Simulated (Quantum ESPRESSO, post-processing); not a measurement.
# 2H-MoSe2, 1 layer, rectangular cell: a series in strain along the second axis, part 2 of 2

Wanted: a table for 2H-MoSe2, 1 layer, rectangular cell against strain along the second axis, and what can be fitted to it.

Quantum ESPRESSO 7.5; plane-wave DFT, PBE, GBRV ultrasoft pseudopotentials.

So far. Step 9 (Relaxing the ions, 3 %): The relaxation lowers the energy by 2 meV an atom.

## Step 10: Self-consistent run, 3 %

m7.scf.in

```
&control
  prefix = 'm7.scf'
  outdir = './out'
  pseudo_dir = './pseudo'
  calculation = 'scf'
  tprnfor = .true.
/
&system
  ibrav = 0
  nat = 6
  ntyp = 2
  ecutwfc = 40
  ecutrho = 200
  occupations = 'smearing'
  smearing = 'fd'
  degauss = 0.002
  nbnd = 30
/
&electrons
  conv_thr = 1e-09
  mixing_beta = 0.4
  electron_maxstep = 120
  mixing_mode = 'plain'
/
ATOMIC_SPECIES
  Se  78.9710  se_pbe_v1.uspp.F.UPF
  Mo  95.9500  mo_pbe_v1.uspp.F.UPF
CELL_PARAMETERS angstrom
  3.31832021700000 0.00000000000000 0.00000000000000
  0.00000000000000 5.91991300565000 0.00000000000000
  0.00000000000000 0.00000000000000 18.53106367400000
ATOMIC_POSITIONS crystal
  Se  0.999999999900 0.332756038200 0.410857103200
  Se  0.500000000000 0.832756107000 0.410857106100
  Mo  0.000000000000 0.001154503000 0.500000000000
  Mo  0.500000000000 0.501154540400 0.500000000000
  Se  0.999999999900 0.332756038200 0.589142896800
  Se  0.500000000000 0.832756107000 0.589142893900
K_POINTS automatic
  10 6 1 0 0 0
```

On the command line:

```console
$ OMP_NUM_THREADS=1 mpirun -n 4 pw.x -nk 4 -in m7.scf.in > m7.scf.out
```

Wall time 67 s (4 MPI ranks of Arm Neoverse V1, shared host); peak memory 0.91 GiB; 4.4 min of CPU time.

Numbers from this step:

```
free energy                          : -6168.6153 eV
Fermi energy                         : 0.3742 eV
valence top, on the run's zero       : -0.2194 eV
conduction bottom, on the run's zero : 1.117 eV
gap by band count                    : 1.337 eV
```

## Step 11: Relaxation with pw.x, 4 %

m8.relax.in

```
&control
  prefix = 'm8.relax'
  outdir = './out'
  pseudo_dir = './pseudo'
  nstep = 40
  forc_conv_thr = 0.0003
  calculation = 'relax'
  tstress = .true.
/
&system
  ibrav = 0
  nat = 6
  ntyp = 2
  ecutwfc = 50
  ecutrho = 250
  occupations = 'smearing'
  smearing = 'fd'
  degauss = 0.002
/
&electrons
  conv_thr = 1e-09
  mixing_beta = 0.4
  electron_maxstep = 120
  mixing_mode = 'plain'
/
&ions
/
ATOMIC_SPECIES
  Se  78.9710  se_pbe_v1.uspp.F.UPF
  Mo  95.9500  mo_pbe_v1.uspp.F.UPF
CELL_PARAMETERS angstrom
  3.31832021700000 0.00000000000000 0.00000000000000
  0.00000000000000 5.97738788920000 0.00000000000000
  0.00000000000000 0.00000000000000 18.53106367400000
ATOMIC_POSITIONS crystal
  Se  0.999999999900 0.333334077800 0.409929228600
  Se  0.500000000000 0.833334166800 0.409929240600
  Mo  0.000000000000 -0.000001680600 0.500000000000
  Mo  0.500000000000 0.499998525100 0.500000000000
  Se  0.999999999900 0.333334077800 0.590070771400
  Se  0.500000000000 0.833334166800 0.590070759400
K_POINTS automatic
  10 6 1 0 0 0
```

On the command line:

```console
$ OMP_NUM_THREADS=1 mpirun -n 4 pw.x -nk 4 -in m8.relax.in > m8.relax.out
```

Wall time 7.6 min (4 MPI ranks); peak memory 1.3 GiB.

Relaxation path:

| step | energy less that of the first step (eV) | largest force (eV/Å) |
| --- | --- | --- |
| 1 | 0.0000 | 0.3548 |
| 2 | -0.0098 | 0.2456 |
| 3 | -0.0162 | 0.1230 |
| 4 | -0.0182 | 0.0199 |
| 5 | -0.0182 | 0.0101 |
| 6 | -0.0182 | 0.0000 |

The atoms that moved most (Å):

| atom | dx | dy | dz | length |
| --- | --- | --- | --- | --- |
| Se6 | 0.000 | -0.004 | -0.023 | 0.023 |
| Se2 | 0.000 | -0.004 | 0.023 | 0.023 |
| Se1 | 0.000 | -0.004 | 0.023 | 0.023 |
| Se5 | 0.000 | -0.004 | -0.023 | 0.023 |
| Mo3 | 0.000 | 0.009 | 0.000 | 0.009 |
| Mo4 | 0.000 | 0.009 | 0.000 | 0.009 |

The relaxation lowers the energy by 3 meV an atom.

Read from the output:

| Item | Value |
| --- | --- |
| free energy | -6168.6033 eV |
| Fermi energy | 0.3941 eV |

## Step 12: SCF with pw.x, 4 %

m8.scf.in

```
&control
  prefix = 'm8.scf'
  outdir = './out'
  pseudo_dir = './pseudo'
  calculation = 'scf'
  tprnfor = .true.
/
&system
  ibrav = 0
  nat = 6
  ntyp = 2
  ecutwfc = 40
  ecutrho = 200
  occupations = 'smearing'
  smearing = 'fd'
  degauss = 0.002
  nbnd = 30
/
&electrons
  conv_thr = 1e-09
  mixing_beta = 0.4
  electron_maxstep = 120
  mixing_mode = 'plain'
/
ATOMIC_SPECIES
  Se  78.9710  se_pbe_v1.uspp.F.UPF
  Mo  95.9500  mo_pbe_v1.uspp.F.UPF
CELL_PARAMETERS angstrom
  3.31832021700000 0.00000000000000 0.00000000000000
  0.00000000000000 5.97738788920000 0.00000000000000
  0.00000000000000 0.00000000000000 18.53106367400000
ATOMIC_POSITIONS crystal
  Se  0.999999999900 0.332593074400 0.411156651000
  Se  0.500000000000 0.832593138000 0.411156672700
  Mo  0.000000000000 0.001480473300 0.500000000000
  Mo  0.500000000000 0.501480435700 0.500000000000
  Se  0.999999999900 0.332593074400 0.588843349000
  Se  0.500000000000 0.832593138000 0.588843327300
K_POINTS automatic
  10 6 1 0 0 0
```

On the command line:

```console
$ OMP_NUM_THREADS=1 mpirun -n 4 pw.x -nk 4 -in m8.scf.in > m8.scf.out
```

The job ended after 67 s (4 MPI ranks; peak memory 0.82 GiB; 4.5 min of CPU time).

Read from the output:

- free energy: -6168.5748 eV
- Fermi energy: 0.2944 eV
- valence top, on the run's zero: -0.2851 eV
- conduction bottom, on the run's zero: 0.9986 eV
- gap by band count: 1.284 eV

## Step 13: The series side by side

The series in one table, energies over the lowest:

| strain along the second axis | energy (eV) | gap along the path (eV) | upper vacuum level over the valence top of the mesh (eV) | lower vacuum level over that top (eV) |
| --- | --- | --- | --- | --- |
| -4 % | 0.1147 | 1.5 | 5.245 | 5.245 |
| -3 % | 0.0631 | 1.533 | 5.272 | 5.272 |
| -2 % | 0.0275 | 1.553 | 5.297 | 5.297 |
| -1 % | 0.0067 | 1.503 | 5.322 | 5.322 |
| 0 % | 0.0000 | 1.453 | 5.345 | 5.345 |
| 1 % | 0.0061 | 1.404 | 5.368 | 5.368 |
| 2 % | 0.0245 | 1.357 | 5.391 | 5.391 |
| 3 % | 0.0542 | 1.311 | 5.413 | 5.413 |
| 4 % | 0.0947 | 1.266 | 5.435 | 5.435 |

## Step 14: A check by hand

A parabola through the energies within ±2 % has E = 65.19 eV × ε² -0.067 eV × ε; for the curvature, over A = 19.072 Å² this is 65.19 × 2/19.072 × 16.02 = 110 N/m.

## Step 15: Outcome

```json
{
  "in-plane stiffness along the strain": "110 N/m",
  "gap along the path, at -4 % and at 4 %": "1.50, 1.27 eV",
  "upper vacuum level over the valence top of the mesh, at -4 % and at 4 %": "5.24, 5.43 eV",
  "lower vacuum level over that top, at -4 % and at 4 %": "5.24, 5.43 eV"
}
```

What this shows: The series holds 9 members; in-plane stiffness along the strain: 110 N/m (PBE, GBRV ultrasoft). The energy is lowest near zero strain. From -4 % to 4 % the gap along the path goes from 1.50 to 1.27 eV by way of 1.55 at -2 %. From -4 % to 4 % the upper vacuum level over the valence top of the mesh rises from 5.24 to 5.43 eV. From -4 % to 4 % the lower vacuum level over that top rises from 5.24 to 5.43 eV. Semilocal gaps are too small; the 1×1 cell can't ripple over many cells under compression as a free sheet would. No spin-orbit coupling.

[Logs are printed without paths, hosts, clocks, repeated set-up lines and the standing remarks that a program may print on its own settings, such as how far it seeks lower states.]

[Hosts, paths, dates, database ids (printed as entryN), source tags and the programs' standing remarks are cut or masked in the printed files.]

[Maps of the electrostatic potential energy from the unnamed code leave out the sawtooth potential of an applied field or a dipole correction, so their vacuum need not be flat; planar profiles and work functions include it.]
